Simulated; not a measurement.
# Simulated STM of Fe monolayer on Ag(111), started ferromagnetic, part 3 of 3

Aim: Tersoff-Hamann images and vacuum spectra of Fe monolayer on Ag(111), started ferromagnetic.

Plane-wave DFT, PBE, built-in PAW (the session's first sound run).

So far, work function, upper face (eV): step 2 (relaxing the slab) 4.39.

## 3. Band densities for the images (continued)

Level of this step: plane-wave DFT, PBE, built-in PAW; Tersoff-Hamann images.

Band density in the ca plane at fractional y = 0.000, with atoms of Ag and Fe within 0.2 Å of it.

Values in units of 1e-1 Å⁻³, 8 rows by 16 columns, each cell a mean:
```
0.0 0.1 0.2 0.1 0.1 0.1 0.1 0.1 0.8 3.5 0.2 0.0 0.0 0.0 0.0 0.0
0.0 0.1 0.1 0.1 0.1 0.1 0.1 0.1 0.2 0.4 0.1 0.0 0.0 0.0 0.0 0.0
0.0 0.1 0.1 0.1 0.1 0.1 0.1 0.1 0.2 0.5 0.1 0.0 0.0 0.0 0.0 0.0
0.0 0.1 0.3 0.1 0.1 0.1 0.1 0.1 1.0 5.3 0.1 0.0 0.0 0.0 0.0 0.0
0.0 0.1 0.2 0.1 0.1 0.1 0.1 0.1 0.8 3.6 0.2 0.0 0.0 0.0 0.0 0.0
0.0 0.1 0.1 0.1 0.1 0.1 0.1 0.1 0.2 0.4 0.1 0.0 0.0 0.0 0.0 0.0
0.0 0.1 0.1 0.1 0.1 0.1 0.1 0.1 0.2 0.6 0.1 0.0 0.0 0.0 0.0 0.0
0.0 0.1 0.3 0.1 0.1 0.1 0.1 0.1 1.0 5.4 0.1 0.0 0.0 0.0 0.0 0.0
```
Columns run along c (16.0 Å, from fractional 0.33 to 0.94 of the cell), rows up along a (5.8 Å). Atoms in or near the plane, at fractional coordinates: Ag at (0.41, 0.00), Ag at (0.41, 0.50), Fe at (0.68, 0.00), Fe at (0.68, 0.50).

By hand: a state at energy E under a flat barrier decays with κ = 0.512 √(barrier in eV) Å⁻¹. For the window at +0.1 V the mean barrier is 4.36 − (+0.05) = 4.31 eV, so κ = 1.06 Å⁻¹ for states at the zone centre; the fit gives 1.04 Å⁻¹. It is smaller, as where the barrier has not reached its full height so near the surface.

Over the biases and setpoints the corrugation runs from 0.0014 to 0.079 Å.

## 4. A changed input

A run with a changed input: it repeats the earlier run that gave the images with kpoints.mp_grid.grid from [12, 24, 1] to [3, 6, 1]; its output block differs too.

Input file input.yaml:

```yaml
crystal:
  lattice:
    - [5.7841334701, 0.0, 0.0]
    - [1.4460333675, 2.504603262, 0.0]
    - [0.0, 0.0, 26.3184253813]
  atoms:
    - { symbol: Ag, position: [0.33333333, 0.66666667, 0.3229676501] }
    - { symbol: Ag, position: [0.83333333, 0.66666667, 0.3229676501] }
    - { symbol: Ag, position: [0.0, 0.0, 0.4126904419] }
    - { symbol: Ag, position: [0.5, 0.0, 0.4126904419] }
    - { symbol: Ag, position: [0.1654523861, 0.3359134628, 0.5045388042] }
    - { symbol: Ag, position: [0.6654523861, 0.3359134628, 0.5045388042] }
    - { symbol: Ag, position: [0.3301688576, 0.6729914702, 0.5965842015] }
    - { symbol: Ag, position: [0.8301688576, 0.6729914702, 0.5965842015] }
    - { symbol: Fe, position: [-0.002848607, 0.0057524937, 0.680555933], spin: 3.0 }
    - { symbol: Fe, position: [0.497151393, 0.0057524937, 0.680555933], spin: 3.0 }
magnetization:
  spin_polarized: true
kpoints:
  mp_grid: { grid: [3, 6, 1] }
hamiltonian:
  xc: pbe
scf:
  occupations: { method: fermi_dirac, width: 0.05 }
  convergence: { dr2_threshold: 1.0e-09 }
  n_extra_bands: 22
efield:
  axis: 3
  dipole_correction: true
  ramp_position: 0.97
  ramp_width: 0.06
output:
  band_densities: [{ e_range: [-0.5, 0] }, { e_range: [0, 0.5] }]
  write_potential: true
  write_density: true
  volumetric_format: npy
```

Command:

```bash
$ dft run input.yaml --threads 4 --pin off --max-ram 12288MiB --backend cpu --events-out ev --progress --plain --runs-dir out
```

Numbers of over 12 decimals in the logs are rounded to 6 here.

The program printed:

```text
[...]
Crystal: 10 atoms, lattice volume = 381.274 Å³
Basis set: ecut = 420 eV, 7467 PW (Γ)
Bands: 114, of which v1, the nominal top of the filled ones, is band 92 counted from 1 (91 counted from 0)
Symmetry: 2 space group operations
k-points: 10 of 18 (time reversal used)
[...]
Starting moments: Σ|m| = 6 μB on 2 of 10 sites
[...]
SCF iter   1: F=—  HF=-69682.322604 eV  |F-HF|=—  |Δ(HF+E_count)|=         —  Δρ=2.75e-2 (↑2.75e-2 ↓2.71e-2)  dr2=6.36e1  dr2_m=9.73e-2  M=5.383 μB ∫|m|=6.025 μB  β_m=1.00  ethr=3.10e-3  p=0.000 e·Å  D=7.12e-7 V/Å  ΔV_dip=-0.00 eV  dr2_dipole=2.76e1  V_vac-E_F(+/−)=4.99/4.99 eV  ⟨swp⟩=6.5  Hψ=8883  notcnv=0  defer=100
[...]
SCF iter  17: F=-69680.973284 eV  HF=-69680.973284 eV  |F-HF|=9.46e-10  |Δ(HF+E_count)|=  1.31e-10  Δρ=2.24e-7 (↑9.24e-8 ↓2.24e-7)  dr2=7.13e-10  dr2_m=2.36e-11  M=5.713 μB ∫|m|=6.683 μB  ethr=1.00e-12  p=0.002 e·Å  D=9.36e-4 V/Å  ΔV_dip=-0.02 eV  dr2_dipole=2.82e-10  V_vac-E_F(+/−)=4.32/4.35 eV  ⟨swp⟩=11.3  Hψ=8255  notcnv=0
SCF 1 converged in 17 iterations: F = -69680.973284 eV  dr2 = 7.13e-10
[...]
SCF converged after 17 iterations
Magnetization: 5.7135 μB (94.8567 up, 89.1433 down)
Absolute magnetization: 6.6889 μB (∫|ρ↑−ρ↓|, with the PAW one-centre terms)
[...]
Per-site moments (μB) at R_I (Å): [(-0.017682, 1.192978), (-0.017682, 1.192978), (-0.022732, 1.192978), (-0.022732, 1.192978), (-0.00265681, 1.192978), (-0.00265681, 1.192978), (0.00436624, 1.142175), (0.00436624, 1.142175), (3.024115, 1.142175), (3.024115, 1.142175)]
Free energy (F): -69680.973284 eV
[...]
Internal energy: -69680.898123 eV  (E = F + TS)
E sigma→0 (E₀):  -69680.935703 eV
Entropy (-TS):   -0.075161 eV (-7.516 meV/atom)
Fermi energy:    4.917809 eV
Dipole field:    D = 0.000920 V/Å  (p = 0.001938 e·Å, saw-weighted, corrected)
Work function:   Φ+ = 4.3227 eV   Φ− = 4.3468 eV
[...]
--- Band table (eV; the first three rows and the last of 20) ---
  k-point 0 ↑: bands = [... 88 lower, 2.5325, 2.5373, 2.7786, 2.8919, 2.8934, 3.5208, 4.1147, 4.8858, ... 18 higher]
  k-point 1 ↑: bands = [... 88 lower, 2.5491, 2.6358, 2.7388, 2.8847, 2.9790, 3.3725, 4.5929, 4.9902, ... 18 higher]
  k-point 2 ↑: bands = [... 88 lower, 2.7215, 2.8141, 2.9789, 3.2496, 3.5401, 4.5935, 4.9893, 5.2173, ... 18 higher]
  k-point 9 ↓: bands = [... 88 lower, 4.6236, 4.6236, 4.8984, 4.8994, 5.4326, 5.4329, 5.6973, 5.6975, ... 18 higher]
--- Band densities, each state counted as filled ---
  window                                       electrons  max residual (eV)  cut levels
  e_range: [-0.5, 0]                 1.166667 + 3.000000             2.6e-6           0
  e_range: [0, 0.5]                  1.388889 + 2.000000             6.5e-6           0
```

Elapsed: 55 s, on 4 threads of AMD EPYC 7R43, shared host; peak memory 1.7 GiB; 3.4 min of CPU time.

```csv
quantity,this run,earlier run,difference
"work function, upper face (eV)",4.323,4.357,-0.034
"work function, lower face (eV)",4.347,4.449,-0.10
dipole along the normal (e·Å),0.001938,0.007356,-0.0054
total moment (μB),5.713,6.041,-0.33
decay constant at -0.5 V (Å⁻¹),1.274,1.167,0.11
"corrugation at -0.5 V, setpoint from 3 Å (Å)",0.1157,0.07868,0.037
"corrugation at -0.5 V, setpoint from 3 Å, polarised tip (Å)",0.06601,0.03758,0.028
decay constant at +0.5 V (Å⁻¹),1.024,1.034,-0.010
"corrugation at +0.5 V, setpoint from 3 Å (Å)",0.04144,0.03092,0.011
```

What moves beyond 0.01 in its unit (for the dipole 0.5 % and 5e-5 e·Å, for corrugations under 0.1 Å a tenth of their size): dipole along the normal (-0.00542 e·Å), total moment (-0.327 μB), decay constant at -0.5 V (+0.107 Å⁻¹), work function, lower face (-0.102 eV) and corrugation at -0.5 V, setpoint from 3 Å, polarised tip (+0.0284 Å), among others.

The change shows in the results, which are not taken further.

## 5. The same run with other settings: efield.ramp_width = 0.15

Another changed input: it repeats the earlier run that gave the images with efield.ramp_width from 0.06 to 0.15; its output block differs too.

Edit input.yaml of step 4 so:

```diff
@@ -19,3 +19,3 @@
 kpoints:
-  mp_grid: { grid: [3, 6, 1] }
+  mp_grid: { grid: [12, 24, 1] }
 hamiltonian:
@@ -30,3 +30,3 @@
   ramp_position: 0.97
-  ramp_width: 0.06
+  ramp_width: 0.15
 output:
```

The program printed:

```text
[...]
Crystal: 10 atoms, lattice volume = 381.274 Å³
Basis set: ecut = 420 eV, 7467 PW (Γ)
Bands: 114, of which v1, the nominal top of the filled ones, is band 92 counted from 1 (91 counted from 0)
Symmetry: 2 space group operations
k-points: 146 of 288 (time reversal used)
[...]
Starting moments: Σ|m| = 6 μB on 2 of 10 sites
[...]
SCF iter   1: F=—  HF=-69682.726946 eV  |F-HF|=—  |Δ(HF+E_count)|=         —  Δρ=2.65e-2 (↑2.64e-2 ↓2.65e-2)  dr2=4.25e1  dr2_m=1.63e-1  M=5.659 μB ∫|m|=6.008 μB  β_m=1.00  ethr=3.10e-3  p=-0.000 e·Å  D=-2.65e-7 V/Å  ΔV_dip=0.00 eV  dr2_dipole=1.66e1  V_vac-E_F(+/−)=5.17/5.17 eV  ⟨swp⟩=6.8  Hψ=133181  notcnv=0  defer=987
[...]
SCF iter  16: F=-69681.354427 eV  HF=-69681.354427 eV  |F-HF|=1.30e-9  |Δ(HF+E_count)|=  1.16e-10  Δρ=2.05e-7 (↑4.70e-8 ↓2.05e-7)  dr2=8.53e-10  dr2_m=3.21e-11  M=6.041 μB ∫|m|=6.603 μB  ethr=1.00e-12  p=0.007 e·Å  D=3.50e-3 V/Å  ΔV_dip=-0.09 eV  dr2_dipole=3.56e-10  V_vac-E_F(+/−)=4.36/4.45 eV  ⟨swp⟩=11.5  Hψ=124898  notcnv=0
WARN: efield: at this solve's end the planar-averaged density reaches 2.07e-5 e/Å³ inside the ramp window [0.9320, 0.1580] (bound 1e-5 e/Å³); the window's nearer edge stands 4.34 Å from this solve's nearest atom along the axis. Its work functions, free energy, forces, stress, dipole, levels and responses can be off, and this figure does not tell by how much. A short vacuum, a low `basis.ecutwfc` or `basis.ecutrho_ratio` and negative occupations (`scf.occupations.method`) can put density there. See the manual's quickstart, § The vacuum guard
SCF 1 converged in 16 iterations: F = -69681.354427 eV  dr2 = 8.53e-10
[...]
SCF converged after 16 iterations
Magnetization: 6.0409 μB (95.0205 up, 88.9795 down)
Absolute magnetization: 6.6060 μB (∫|ρ↑−ρ↓|, with the PAW one-centre terms)
[...]
Per-site moments (μB) at R_I (Å): [(-0.00533468, 1.192978), (-0.00533468, 1.192978), (-0.00403337, 1.192978), (-0.00403337, 1.192978), (-0.00679904, 1.192978), (-0.00679904, 1.192978), (0.010234, 1.142175), (0.010234, 1.142175), (3.077852, 1.142175), (3.077852, 1.142175)]
Free energy (F): -69681.354427 eV
[...]
Internal energy: -69681.300808 eV  (E = F + TS)
E sigma→0 (E₀):  -69681.327617 eV
Entropy (-TS):   -0.053619 eV (-5.362 meV/atom)
Fermi energy:    4.888087 eV
Dipole field:    D = 0.003481 V/Å  (p = 0.007335 e·Å, saw-weighted, corrected)
Work function:   Φ+ = 4.3569 eV   Φ− = 4.4482 eV
[...]
Vacuum region:   at the solve's end the planar-averaged density reaches 2.07e-5 e/Å³ inside the ramp window [0.9320, 0.1580] (bound 1e-5 e/Å³)
[...]
--- Band table (eV; the first three rows and the last of 292) ---
  k-point 0 ↑: bands = [... 88 lower, 2.4632, 2.4635, 2.6974, 2.8096, 2.8106, 3.4516, 4.0712, 4.8164, ... 18 higher]
  k-point 1 ↑: bands = [... 88 lower, 2.4643, 2.4772, 2.6848, 2.7653, 2.8095, 3.4029, 4.1530, 4.7660, ... 18 higher]
  k-point 2 ↑: bands = [... 88 lower, 2.5186, 2.6050, 2.6503, 2.6923, 2.8067, 3.2693, 4.3724, 4.6651, ... 18 higher]
  k-point 145 ↓: bands = [... 88 lower, 5.1476, 5.1476, 5.3204, 5.3204, 5.8707, 5.8707, 6.8396, 6.8396, ... 18 higher]
--- Band densities, each state counted as filled ---
  window                                       electrons  max residual (eV)  cut levels
  e_range: [-0.5, 0]                 0.656250 + 2.486111             2.6e-6           0
  e_range: [0, 0.5]                  1.024306 + 2.597222             4.8e-6           0
```

Wall time 12 min (4 threads); peak memory 11 GiB; 49 min of CPU time.

This step gave:

| Property | Result |
| --- | --- |
| work function, lower face | 4.448 eV |
| dipole along the normal | 0.007335 e·Å |
| step between the vacuum levels | -0.09137 eV |

Tip height over the top atom over a1 and a2. Constant current at the density 2.742e-04 e/Å^3, sample bias -0.5 V.

Ten even steps from '0' (2.948 Å) to '9' (3.026 Å):
```
00257886410025788641
11257887521125788752
21257998632125799863
32357999753235799975
43457999864345799986
65567999976556799997
76567999987656799998
77677899987767789998
87778899988777889998
88888888888888888888
88888888888888888888
78888877777888887777
67888876666788887666
57888765555788876555
46788765334678876533
34688864323468886432
13578864211357886421
02478864200247886420
01468875200146887520
01367875300136787530
```
Columns: a1 from 0 to 0.95; rows upwards: a2 from 0 to 0.95.

Tip height over the top atom over a1 and a2. Constant current at the density 2.492e-04 e/Å^3, sample bias -0.5 V, tip polarisation 0.4 along the up spin.

Ten even steps from '_' (2.977 Å) to '@' (3.014 Å):
```
____::++##%%%%**--..____::++##%%%%**--..
____::++##%%%%##==::____::++##%%%%##==::
....::++##%%@@%%**--....::++##%%@@%%**--
::::--++##%%@@%%##==::::--++##%%@@%%##==
==----++##@@@@@@%%**==----++##@@@@@@%%**
++====++##%%@@@@%%##++====++##%%@@@@%%##
**++++++##%%@@@@@@%%**++++++##%%@@@@@@%%
##******##%%@@@@@@%%##******##%%@@@@@@%%
####**####%%@@@@@@%%####**####%%@@@@@@%%
%%########%%%%%%%%%%%%########%%%%%%%%%%
############%%%%%%%%############%%%%%%%%
########################################
**##########****++++**##########****++++
++**########**++====++**########**++====
==++**######++==----==++**######++==----
::==++######++==::::::==++######++==::::
..--++######++==::....--++######++==::..
__::==**####**==::____::==**####**==::__
__..--++####**==::____..--++####**==::__
____::++##%%##++::______::++##%%##++::__
```
Columns: a1 from 0 to 0.95; rows upwards: a2 from 0 to 0.95.

Tip height over the top atom over a1 and a2. Constant current at the density 6.911e-04 e/Å^3, sample bias +0.5 V.

Ten even steps from '0' (2.988 Å) to '9' (3.019 Å):
```
99752113689975211368
99752113589975211358
88753102468875310246
78753101357875310135
66653100246665310024
45542100124554210012
34432100013443210001
23332100012333210001
12221100011222110001
11111111111111111111
11111112221111111222
21001123332100112333
32100134443210013444
43100134554310013455
64210135676421013567
75311135787531113578
87421136898742113689
98531135899853113589
98631125899863112589
99742124799974212479
```
Columns: a1 from 0 to 0.95; rows upwards: a2 from 0 to 0.95.

Tip height over the top atom over a1 and a2. Constant current at the density 5.943e-04 e/Å^3, sample bias +0.5 V, tip polarisation 0.4 along the up spin.

Ten even steps from '_' (2.988 Å) to '@' (3.021 Å):
```
@@@@##++::....--**%%@@@@##++::....--**%%
@@@@##++::....--++##@@@@##++::....--++##
%%%%##++--..__::==**%%%%##++--..__::==**
######++--..__..--++######++--..__..--++
++****==--______::==++****==--______::==
==++++==::..____..::==++++==::..____..::
--====--::..______..--====--::..______..
::----::::..______..::----::::..______..
....::::....________....::::....________
........................................
....______....::::......______....::::..
::..______..::------::..______..::------
--::______..::--====--::______..::--====
==--..____..--==++++==--..____..--==++++
**==::____..--++******==::____..--++****
##++--..__..--++##%%##++--..__..--++##%%
%%**==::__..--++##%%%%**==::__..--++##%%
@@##++--....--++%%@@@@##++--....--++%%@@
@@%%**--....::++##@@@@%%**--....::++##@@
@@@@##==::..::==##@@@@@@##==::..::==##@@
```
Columns: a1 from 0 to 0.95; rows upwards: a2 from 0 to 0.95.

```csv
quantity,this run,earlier run,difference
"work function, upper face (eV)",4.357,4.357,8.3e-5
"work function, lower face (eV)",4.448,4.449,-3.9e-4
dipole along the normal (e·Å),0.007335,0.007356,-2.1e-5
total moment (μB),6.041,6.041,5.5e-7
decay constant at -0.5 V (Å⁻¹),1.167,1.167,5.6e-6
"corrugation at -0.5 V, setpoint from 3 Å (Å)",0.07868,0.07868,3.4e-7
"corrugation at -0.5 V, setpoint from 3 Å, polarised tip (Å)",0.03758,0.03758,2.2e-7
decay constant at +0.5 V (Å⁻¹),1.034,1.034,6.7e-6
"corrugation at +0.5 V, setpoint from 3 Å (Å)",0.03092,0.03092,-1.0e-7
```

Nothing in the table moves by 0.01 in its unit (for the dipole 0.5 % and 5e-5 e·Å).

## 6. Results

* work function: 4.36 eV
* filled states, sample bias -0.1 V, setpoint the mean density at 3 Å: corrugation 0.030 Å, highest over Ag
* filled states, sample bias -0.1 V, setpoint the mean density at 4.5 Å: corrugation 0.0088 Å, too flat to name a site
* filled states, sample bias -0.5 V, setpoint the mean density at 3 Å: corrugation 0.079 Å, highest over Ag
* filled states, sample bias -0.5 V, setpoint the mean density at 4.5 Å: corrugation 0.021 Å, highest over Ag
* filled states, sample bias -1 V, setpoint the mean density at 3 Å: corrugation 0.068 Å, highest over Ag
* filled states, sample bias -1 V, setpoint the mean density at 4.5 Å: corrugation 0.017 Å, highest over Ag
* empty states, sample bias +0.1 V, setpoint the mean density at 3 Å: corrugation 0.0060 Å, too flat to name a site
* empty states, sample bias +0.1 V, setpoint the mean density at 4.5 Å: corrugation 0.0029 Å, too flat to name a site
* empty states, sample bias +0.5 V, setpoint the mean density at 3 Å: corrugation 0.031 Å, highest over Fe
* empty states, sample bias +0.5 V, setpoint the mean density at 4.5 Å: corrugation 0.0014 Å, too flat to name a site
* empty states, sample bias +1 V, setpoint the mean density at 3 Å: corrugation 0.053 Å, highest over Fe
* empty states, sample bias +1 V, setpoint the mean density at 4.5 Å: corrugation 0.0058 Å, too flat to name a site

In words: The bright spots lie over Ag in the filled states and over Fe in the empty states, with corrugations from 0.0014 to 0.079 Å. Between 3 and 5 Å the density falls as exp(−2κz) with κ from 1.03 to 1.17 Å⁻¹, so the current drops by a factor of 7.9 to 10 per ångström. A spin-polarised tip changes the corrugation; over all biases run the largest change is from 0.068 to 0.027 Å. Windows of 0.1 eV or less hold few states of the mesh, so their images are sensitive to sampling. The Tersoff-Hamann model takes an s-wave tip and leaves out forces between tip and sample. The in-plane cell was held at the value typed in, not relaxed. The magnetic order is the one reached from the typed start; other orders were not compared. Spin-orbit coupling is left out, which matters for the bands of elements this heavy.

[Logs are printed without paths, hosts, clocks, repeated set-up lines and the standing remarks that a program may print on its own settings, such as how far it seeks lower states.]

[Hosts, paths, dates, database ids (printed as entryN), source tags and the programs' standing remarks are cut or masked in the printed files.]
